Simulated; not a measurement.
# Quasiparticle gap of TeWO (2H monolayer (Janus))

How far does one-shot GW move the PBE gap of TeWO (2H monolayer (Janus))?

Calculated with an electronic-structure code; PBE, then G0W0 on it, plane waves, PAW.

**1. Set-up**

The cell holds 3 atoms: 1 W, 1 O and 1 Te. Cell: a = 3.187 Å, b = 3.187 Å, c = 29.300 Å, α = 90.0°, β = 90.0°, γ = 120.0°. Vacuum lies along c.

The structure was relaxed with PBE. The runs that relaxed it are not among those shown. Spin-orbit coupling is left out unless a step names it. The Coulomb interaction is cut off across the vacuum.

**2. The PBE band structure**

Levels along a band path and on the mesh show where this functional puts the band edges.

This step: DFT, PBE, plane waves, PAW; PAW set soft_1.

The input, input.yaml:

```yaml
crystal:
  lattice:
    - [3.1874273731, 0.0, 0.0]
    - [-1.5937136866, 2.7603930778, 0.0]
    - [0.0, 0.0, 29.3]
  atoms:
    - { symbol: W, position: [0.3333333333, 0.6666666667, 0.5153992336] }
    - { symbol: O, position: [0.6666666667, 0.3333333333, 0.5520064464] }
    - { symbol: Te, position: [0.6666666667, 0.3333333333, 0.4479935536] }
  periodic: [true, true, false]
kpoints:
  mp_grid: { grid: [9, 9, 1] }
  band_path:
    path:
      - [0, 0, 0]
      - [0.5, 0, 0]
      - [0.3333333333333, 0.3333333333333, 0]
      - [0, 0, 0]
    npoints: 10
hamiltonian:
  xc: pbe
  pseudopotentials: { kind: paw, paw: { folder: soft_1 } }
scf:
  occupations: { method: fermi_dirac, width: 0.02 }
  n_extra_bands: 5
output:
  eigenvalues: true
  write_density: true
  write_potential: true
  elf: true
  volumetric_format: npy
```

On the command line:

```
$ dft run input.yaml --threads 8 --pin off --max-ram 17510MiB --backend cpu --events-out ev --progress --plain --runs-dir out
```

Numbers of over 12 decimals in the logs are rounded to 6 here.

Log:

```text
scf.n_extra_bands = 5 over 18 filled bands (N_el = 36.0): the run solves 23 bands
Engine: dft, aarch64-unknown-linux-gnu
Pseudopotentials: kind: paw
Pseudopotential: W, paw, valence charge 14, recommended cutoff 420 eV (normal), soft_1/W.paw
Pseudopotential: O, paw, valence charge 6, recommended cutoff 420 eV (normal), soft_1/O.paw
Pseudopotential: Te, paw, valence charge 16, recommended cutoff 420 eV (normal), soft_1/Te.paw
Functional definition: PBE
  parameter kappa = 0.804
  parameter beta = 0.066725
  exchange = pbe_x(kappa = kappa, mu = beta*pi^2/3)
  correlation = pbe_c(beta = beta)
Crystal: 3 atoms, lattice volume = 257.798 Å³
Basis set: ecut = 420 eV, 5113 PW (Γ)
Bands: 23, of which v1, the nominal top of the filled ones, is band 18 counted from 1 (17 counted from 0)
Symmetry: 6 space group operations
Space group: P3m1 (ITA 156), of the structure as read, at distance tolerance 6.4e-5 Å
k-points: 12 of 81 (time reversal used)
Non-local potential: W, projectors of the file, l = 0: 3, l = 1: 2, l = 2: 2, l = 3: 1
Non-local potential: O, projectors of the file, l = 0: 2, l = 1: 2, l = 2: 1
Non-local potential: Te, projectors of the file, l = 0: 2, l = 1: 2, l = 2: 2, l = 3: 1
PAW form: soft (Blöchl's): semilocal exchange-correlation on the pseudo side does not see the compensation charge
PAW one-centre angular grid: W, 590 points (default); XC on 64 Gauss nodes
PAW one-centre angular grid: O, 110 points (default); XC on 64 Gauss nodes
PAW one-centre angular grid: Te, 590 points (default); XC on 64 Gauss nodes
Initial density: superposition of atomic densities (neutral atoms: chi_scale 0, normalization atom)
Initial wavefunctions: pseudopotential atomic-orbital guess
Functional: x = pbe(κ = 0.804, μ = 0.219515), c = pbe(β = 0.066725)
SCF iter   1: F=—  HF=-17934.597031 eV  |F-HF|=—  |Δ(HF+E_count)|=         —  Δρ=4.79e-2  dr2=1.10e1  ethr=3.10e-3  ⟨swp⟩=16.5  Hψ=2452  notcnv=0
preconditioner: auto → Resta (q_TF=auto, 1.965 Å⁻¹)  ε∞=2.1  [insulator: Δε(μ)=1.801 eV  Ē_g=8.724 eV  σ=0.020 eV  W_gap=1.00  n_scr=18 (ndim 8)  ℏωp=9.3 eV  f_vac=0.764  D(μ)=0.00/eV (n_scr^D=0)  ε∞_Penn≈2.1  vacuum switching on, ρ_ref=5.5e-3 e/Å³]
SCF iter   2: F=—  HF=-17935.962870 eV  |F-HF|=—  |Δ(HF+E_count)|=    1.37e0  Δρ=7.06e-2  dr2=5.59e1  ethr=3.10e-3  ⟨swp⟩=6.7  Hψ=956  notcnv=0  defer=12  recentre
preconditioner: auto → LDOS  [insulator: Δε(μ)=0.115 eV  Ē_g=8.794 eV  σ=0.020 eV  W_gap=0.87  n_scr=18 (ndim 8)  ℏωp=9.8 eV  f_vac=0.767  D(μ)=0.40/eV (n_scr^D=4)  ε∞_Penn≈2.2  β→1.0]
SCF iter   3: F=—  HF=-17933.291474 eV  |F-HF|=—  |Δ(HF+E_count)|=    2.67e0  Δρ=2.54e-2  dr2=3.75e0  ethr=3.10e-3  ⟨swp⟩=5.8  Hψ=933  notcnv=0  defer=4
SCF iter   4: F=—  HF=-17932.808048 eV  |F-HF|=—  |Δ(HF+E_count)|=   4.83e-1  Δρ=5.82e-3  dr2=4.75e-1  ethr=3.10e-3  ⟨swp⟩=3.8  Hψ=603  notcnv=0  defer=12
SCF iter   5: F=—  HF=-17932.754171 eV  |F-HF|=—  |Δ(HF+E_count)|=   5.39e-2  Δρ=3.51e-3  dr2=4.43e-2  ethr=1.32e-3  ⟨swp⟩=3.5  Hψ=534  notcnv=0  defer=5
SCF iter   6: F=—  HF=-17932.750708 eV  |F-HF|=—  |Δ(HF+E_count)|=   3.46e-3  Δρ=8.15e-4  dr2=2.44e-3  ethr=1.23e-4  ⟨swp⟩=4.0  Hψ=632  notcnv=0  defer=5
SCF iter   7: F=—  HF=-17932.750526 eV  |F-HF|=—  |Δ(HF+E_count)|=   1.81e-4  Δρ=2.38e-4  dr2=1.01e-4  ethr=6.77e-6  ⟨swp⟩=4.3  Hψ=704  notcnv=0  defer=5
SCF iter   8: F=—  HF=-17932.750617 eV  |F-HF|=—  |Δ(HF+E_count)|=   9.03e-5  Δρ=7.27e-5  dr2=1.68e-5  ethr=2.82e-7  ⟨swp⟩=3.8  Hψ=705  notcnv=0  defer=5
SCF iter   9: F=—  HF=-17932.750520 eV  |F-HF|=—  |Δ(HF+E_count)|=   9.72e-5  Δρ=1.82e-5  dr2=9.53e-7  ethr=4.66e-8  ⟨swp⟩=3.1  Hψ=467  notcnv=0  defer=5
SCF iter  10: F=-17932.750521 eV  HF=-17932.750521 eV  |F-HF|=3.75e-8  |Δ(HF+E_count)|=   1.66e-6  Δρ=4.16e-6  dr2=3.83e-8  ethr=2.78e-10  ⟨swp⟩=11.0  Hψ=1758  notcnv=0
SCF 1 converged in 10 iterations: F = -17932.750521 eV  dr2 = 3.83e-8
  greatest PAW one-centre occupation: 0.999 electrons in one spin orbital (limit 2), on the W atom at site 0 (counted from 0), in its partial waves of l = 0
NSCF: frozen V_eff on 31 k-points
WARN: The output density's exchange-correlation potential varies sharply where the density is thin. Do not read a vacuum level from v_tot or v_xc, or from such a field of the output density. On a cell that repeats whose density bears no net charge and no dipole along the vacuum's axis use v_es (v_loc + v_h of the components); under efield.dipole_correction with no amplitude use v_es + v_field, which holds any externa [...]
SCF converged after 10 iterations
Free energy (F): -17932.750521 eV
Harris-Foulkes:  -17932.750521 eV  (|F-HF|=3.75e-8)
Internal energy: -17932.750521 eV  (E = F + TS)
E sigma→0 (E₀):  -17932.750521 eV
Fermi energy:    -4.266610 eV
--- Per-component energies (eV) ---
  E_band       = -1048.887725
  E_kinetic    = 760.867173
  E_local      = -80082.694085  (includes V_loc(G=0)·N_el)
  E_nonlocal   = 93.848366
  E_hartree    = 39602.042434
  E_xc         = -460.874748
  E_vxc        = -423.578454  (∫ρ·V_xc dr)
  E_paw        = -13411.550134  (= ΣΔE_a)
  E_vpaw       = -601.407925  (= ΣTr[D̂ρ^β])
  E_aug_tail   = 0.000963  (compensation charges beyond the density's cutoff)
  E_ewald      = 35565.609510
  E_smearing   = -0.000000  (= −TS)
  E_closure    = -0.000000  (closes the sum)
  Σ components = -17932.750521   (vs F -17932.750521, Δ=0.00e0)
--- Band table (eV; the first three rows and the last of 12) ---
  k-point 0: bands = [... 14 lower, -8.9984, -5.7485, -5.7485, -4.5968, -2.4552 (-2.4552°), -2.4552 (-2.4552°), -2.2989 (-2.2991°), -1.2131, ... 1 higher]
  k-point 1: bands = [... 14 lower, -8.7748, -6.2902, -5.8885, -4.7445, -2.6774 (-2.6773°), -2.3410 (-2.3410°), -2.0774 (-2.0775°), -1.6711, ... 1 higher]
  k-point 2: bands = [... 14 lower, -8.4283, -7.7244, -6.0878, -5.3738, -3.3702, -2.4045, -2.1423 (-2.1423°), -1.2803, ... 1 higher]
  k-point 11: bands = [... 14 lower, -9.4809, -9.2679, -7.4673, -5.8658, -3.8359, -3.0157, -1.4271, -0.9878, ... 1 higher]
  ° read free of the cell's end (the report's vacuum.weakly_bound_levels)
```

It took 3.3 s on 8 threads of Arm Neoverse V1, shared host; peak memory 0.66 GiB.

Numbers from this step:

| Quantity | Value |
| --- | --- |
| filled bands | 18 |
| gap | 0.7011 eV |
| valence top at | Γ |
| conduction bottom at | k = (0.400, 0.000, 0.000) |
| least direct gap | 1.598 eV |
| cell height | 29.30 Å |
| thickness between outer atoms | 3.048 Å |
| ionisation potential (top face) | 5.842 eV |
| electron affinity (top face) | 5.141 eV |

Over mesh and path the gap is 0.701 eV, from k = Γ to k = (0.400, 0.000, 0.000). The least direct gap found is 1.598 eV, at k = (0.111, 0.444, 0.000). The program's warnings for this run: xc potential rough in thin density.

Electronic bands along the path, in eV, zero at the top of the highest nominally filled band:

```tsv
point	band 15	band 16	band 17	band 18	band 19	band 20	band 21	band 22
Γ	-4.40	-1.15	-1.15	0.00	2.14	2.14	2.30	3.38
halfway	-3.91	-3.42	-1.52	-0.95	1.05	2.13	2.55	3.54
M	-4.90	-3.14	-1.49	-1.20	0.71	2.11	2.57	3.76
halfway	-4.83	-3.51	-2.99	-0.93	0.75	1.84	2.82	3.12
K	-4.88	-4.67	-2.87	-1.27	0.76	1.58	3.17	3.61
halfway	-3.84	-3.40	-2.55	-0.85	0.96	1.88	2.51	3.26
Γ	-4.40	-1.15	-1.15	0.00	2.14	2.14	2.30	3.38
```

ELF in the ca plane at fractional y = 0.333, with atoms of O and Te within 0.2 Å of it. It is the smooth field of the valence electrons, not physical close to the nuclei.

Ten even steps from '0' (0.00) to '9' (0.84), each cell a mean:
```
00000000000001478864456522378863100000000000
00000000000013799731125422788996310000000000
00000000000014799620014423875997410000000000
00000000000013699741135522698996300000000000
00000000000001368865456422368753100000000000
00000000000000013555554223212210000000000000
00000000000000001223432134310000000000000000
00000000000000124565565223223210000000000000
```
Columns run along c (16.0 Å, from fractional 0.21 to 0.75 of the cell), rows up along a (3.2 Å). Atoms in or near the plane, at fractional coordinates: O at (0.55, 0.67), Te at (0.45, 0.67).

Valence density in the ca plane at fractional y = 0.333, with atoms of O and Te within 0.2 Å of it. It is the smooth field of the valence electrons, not physical close to the nuclei.

Ten steps, logarithmic in the rise over the least value, from '0' (0 e/Å³) to '9' (16 e/Å³), each cell a mean:
```
00000000000013454322223432100000000000000000
00000000000124787532225665200000000000000000
00000000000125899532135886200000000000000000
00000000000124787432224664200000000000000000
00000000000012344322223332100000000000000000
00000000000001222222332210000000000000000000
00000000000001111222332100000000000000000000
00000000000011222222332210000000000000000000
```
Columns run along c (16.0 Å, from fractional 0.26 to 0.81 of the cell), rows up along a (3.2 Å). Atoms in or near the plane, at fractional coordinates: O at (0.55, 0.67), Te at (0.45, 0.67).

**3. The quasiparticle correction**

G0W0 replaces the xc potential by a self-energy built once from the orbitals of the start. Levels are corrected in the window of bands that the input names, at points of the mesh.

This step: G0W0 on PBE, plane waves, PAW; PAW set soft_1.

input.yaml, the sections that differ from step 2:

```yaml
kpoints:
  mp_grid: { grid: [6, 6, 1] }
scf:
  occupations: { method: fixed }
  convergence: { dr2_threshold: 1.0e-10 }
gw:
  n_empty_bands: 499
  ecut_chi: 90.0
  qp_bands: [v2, c2]
  qp_kpoints: band_edges
  screening: { model: contour_deformation }
# crystal, hamiltonian: as in step 2
# output: removed
```

Log:

```text
[...]
Crystal: 3 atoms, lattice volume = 257.798 Å³
Basis set: ecut = 420 eV, 5113 PW (Γ)
Bands: 22, of which v1, the nominal top of the filled ones, is band 18 counted from 1 (17 counted from 0)
Symmetry: 6 space group operations
[...]
k-points: 7 of 36 (time reversal used)
[...]
SCF iter   1: F=—  HF=-17934.594840 eV  |F-HF|=—  |Δ(HF+E_count)|=         —  Δρ=4.80e-2  dr2=1.10e1  ethr=3.10e-3  ⟨swp⟩=7.9  Hψ=912  notcnv=0  defer=14
[...]
SCF iter  15: F=-17932.751478 eV  HF=-17932.751478 eV  |F-HF|=5.09e-11  |Δ(HF+E_count)|=  5.09e-11  Δρ=4.44e-8  dr2=5.20e-12  ethr=1.00e-12  ⟨swp⟩=13.1  Hψ=940  notcnv=0
SCF 1 converged in 15 iterations: F = -17932.751478 eV  dr2 = 5.20e-12
[...]
NSCF: frozen V_eff on 7 k-points
G₀W₀ screening: q 1/7
[... further progress lines ...]
SCF converged after 15 iterations
Free energy (F): -17932.751478 eV
[...]
Internal energy: -17932.751478 eV  (E = F + TS)
E sigma→0 (E₀):  -17932.751478 eV
Fermi energy:    -4.596438 eV
[...]
--- Band table (eV; the first three rows and the last of 7) ---
  k-point 0: bands = [... 14 lower, -8.9977, -5.7465, -5.7465, -4.5964, -2.4537 (-2.4537°), -2.4537 (-2.4537°), -2.2976, -1.2125]
  k-point 1: bands = [... 14 lower, -8.5805, -6.9283, -6.0002, -5.0142, -2.8996, -2.3194 (-2.3193°), -2.2937, -1.6158]
  k-point 2: bands = [... 14 lower, -9.4903, -7.9588, -6.1239, -5.8750, -3.8353, -2.5832, -1.8634, -0.8539]
  k-point 6: bands = [... 14 lower, -9.4809, -9.2675, -7.4666, -5.8638, -3.8339, -3.0140, -1.4254, -0.9860]
  ° read free of the cell's end (the report's vacuum.weakly_bound_levels)
--- G₀W₀: contour deformation, 7 samples at zero and on the imaginary axis and 2 off it, 36 q-points, 499 empty bands' worth ---
  eigenvalues of the whole cell's RPA ε∞ on this k-mesh (on a slab, of 1 + 4πα/V) = 1.1632, 4.2679, 4.2679; static W/v taken at q = 0 is 0.451223
  gw.qp_kpoints: band_edges: 7 of 7 stored k-points solved, in 1 pass; an edge of the gap read off the rows below is read off those points alone
    ik  band        ε_KS         Σx   Σc(E_QP)       V_xc       Z   E_QP_lin       E_QP  E_QP is
     0    17     -5.7465   -20.4329     0.8839   -19.3644  0.7123    -5.9320    -5.9311  root
     0    18     -4.5964   -19.9953     1.1809   -18.7028  0.7069    -4.7083    -4.7080  root
     0    19     -2.4537   -16.4565    -4.0231   -21.1030  0.7083    -1.8113    -1.8303  root
     0    20     -2.4537   -16.4565    -4.0231   -21.1030  0.7083    -1.8113    -1.8303  root
     1    17     -6.0002   -19.7871     0.8786   -18.6794  0.7152    -6.2313    -6.2293  root
     1    18     -5.0142   -21.0443     1.4397   -19.4941  0.7027    -5.1250    -5.1247  root
     1    19     -2.8996   -13.6608    -3.7230   -17.8361  0.7203    -2.4430    -2.4473  root
     1    20     -2.3194   -16.2613    -3.9298   -20.7611  0.7027    -1.7342    -1.7494  root
     2    17     -6.1239   -19.0785     1.0689   -17.7033  0.7257    -6.4335    -6.4302  root
     2    18     -5.8750   -20.3285     1.7473   -18.3999  0.6942    -6.0577    -6.0563  root
     2    19     -3.8353   -13.9253    -3.6563   -18.0368  0.7203    -3.3726    -3.3802  root
     2    20     -2.5832   -15.7197    -4.0671   -20.2754  0.7040    -2.0881    -2.0947  root
     3    17     -6.0855   -18.8521     1.2870   -17.2249  0.7318    -6.4297    -6.4257  root
     3    18     -5.7971   -20.6342     1.9156   -18.5483  0.7021    -5.9689    -5.9674  root
     3    19     -3.8800   -12.9406    -3.8492   -17.2020  0.7211    -3.4614    -3.4679  root
     3    20     -2.4874   -16.4883    -4.4707   -21.4613  0.6951    -1.9757    -1.9851  root
     4    17     -7.1489   -18.2986     1.4672   -16.4716  0.7252    -7.5119    -7.5088  root
     4    18     -5.4416   -20.4105     1.3466   -18.8934  0.7079    -5.6129    -5.6122  root
     4    19     -3.6353   -14.6000    -3.5039   -18.5674  0.7200    -3.1635    -3.1717  root
     4    20     -2.7171   -14.2836    -4.0797   -18.8027  0.7055    -2.2802    -2.2778  root
     5    17     -7.5991   -20.1891     2.7008   -17.1233  0.7041    -7.9690    -7.9641  root
     5    18     -5.5922   -19.4894     1.1704   -18.0980  0.7117    -5.8146    -5.8132  root
     5    19     -3.8191   -14.1540    -3.6846   -18.2800  0.7138    -3.3700    -3.3778  root
     5    20     -2.7837   -15.6414    -4.2137   -20.3583  0.6919    -2.2823    -2.2806  root
     6    17     -7.4666   -20.9071     2.7851   -17.7933  0.7019    -7.7991    -7.7953  root
     6    18     -5.8638   -18.4172     0.8064   -17.3658  0.7130    -6.1108    -6.1088  root
     6    19     -3.8339   -15.1495    -3.9502   -19.5400  0.7012    -3.3851    -3.3935  root
     6    20     -3.0140   -14.7984    -3.7139   -19.0252  0.7096    -2.4914    -2.5012  root
```

Wall time 3.5 min (8 threads); peak memory 7.1 GiB.

Numbers from this step:

| Quantity | Value |
| --- | --- |
| bands summed | 517 |
| plane waves in the screening matrix | 543 |
| q-points in the mesh | 36 |
| G0W0 gap over the corrected points | 1.240 eV |
| k of the valence top | 0, 0, 0 |
| k of the conduction bottom | 0, -0.5, 0 |
| starting gap on the mesh | 0.7164 eV |
| Z at the valence top | 0.7069 |
| Z at the conduction bottom | 0.7211 |
| least direct G0W0 gap over the corrected points | 2.435 eV |

Over all 7 irreducible mesh points the G0W0 gap is 1.240 eV, from k = Γ to k = (0.000, -0.500, 0.000). The PBE gap of this run on the mesh is 0.716 eV. The two states that bound the G0W0 gap lie that far apart at the start, so the correction of the gap is 1.240 − 0.716 = +0.524 eV. The start of this run differs from the step before in mesh (9×9×1 and 6×6×1). The program's warnings for this run: metallic iterate.

Labels follow the order of the start: v1 is the top filled band, c1 the lowest empty one; levels that stay degenerate share a row, the window can cut a multiplet, doubted levels are not marked in this list, bands outside the window were not corrected, and the list may be a part of the corrected levels. The levels before and after the correction (eV, zero at the valence-band top of each column):

```tsv
	conduction bottom	valence top
Kohn-Sham	0.72	0.00
G0W0	1.24	0.00
```

```tsv
	level	occupation	energy (eV)
Kohn-Sham	Γ v2	2	-1.150
Kohn-Sham	Γ v1	2	0.000
Kohn-Sham	Γ c1-c2	0	2.143
Kohn-Sham	(0 -0.5 0) v2	2	-1.489
Kohn-Sham	(0 -0.5 0) v1	2	-1.201
Kohn-Sham	(0 -0.5 0) c1	0	0.716
Kohn-Sham	(0 -0.5 0) c2	0	2.109
G0W0	Γ v2	2	-1.223
G0W0	Γ v1	2	0.000
G0W0	Γ c1-c2	0	2.878
G0W0	(0 -0.5 0) v2	2	-1.718
G0W0	(0 -0.5 0) v1	2	-1.259
G0W0	(0 -0.5 0) c1	0	1.240
G0W0	(0 -0.5 0) c2	0	2.723
```

The parts of the quasiparticle energy for the two states that bound the G0W0 gap, in eV on the run's own scale (QP = start + Σx + Σc − Vxc, with Σc at the quasiparticle energy):

```tsv
edge	k	band	start	Σx	Σc	Vxc	Z	QP
valence top	Γ	18	−4.596	−19.995	1.181	−18.703	0.707	−4.708
conduction bottom	(0.000, -0.500, 0.000)	19	−3.880	−12.941	−3.849	−17.202	0.721	−3.468
```

[end of part 1 of 2]

[Paths, hosts, dates, memory and timing lines, banners, echoed tables and standing remarks are left out of the program output.]

[Logs are printed without paths, hosts, clocks, repeated set-up lines and the standing remarks that a program may print on its own settings, such as how far it seeks lower states.]

[Runs of the session that timed out or met a known fault of the program may be left out.]

[Cells called generated may have been cut or substituted from an entry of the Crystallography Open Database or the Materials Project.]

[Hosts, paths, dates, database ids (printed as entryN), source tags and the programs' standing remarks are cut or masked in the printed files.]
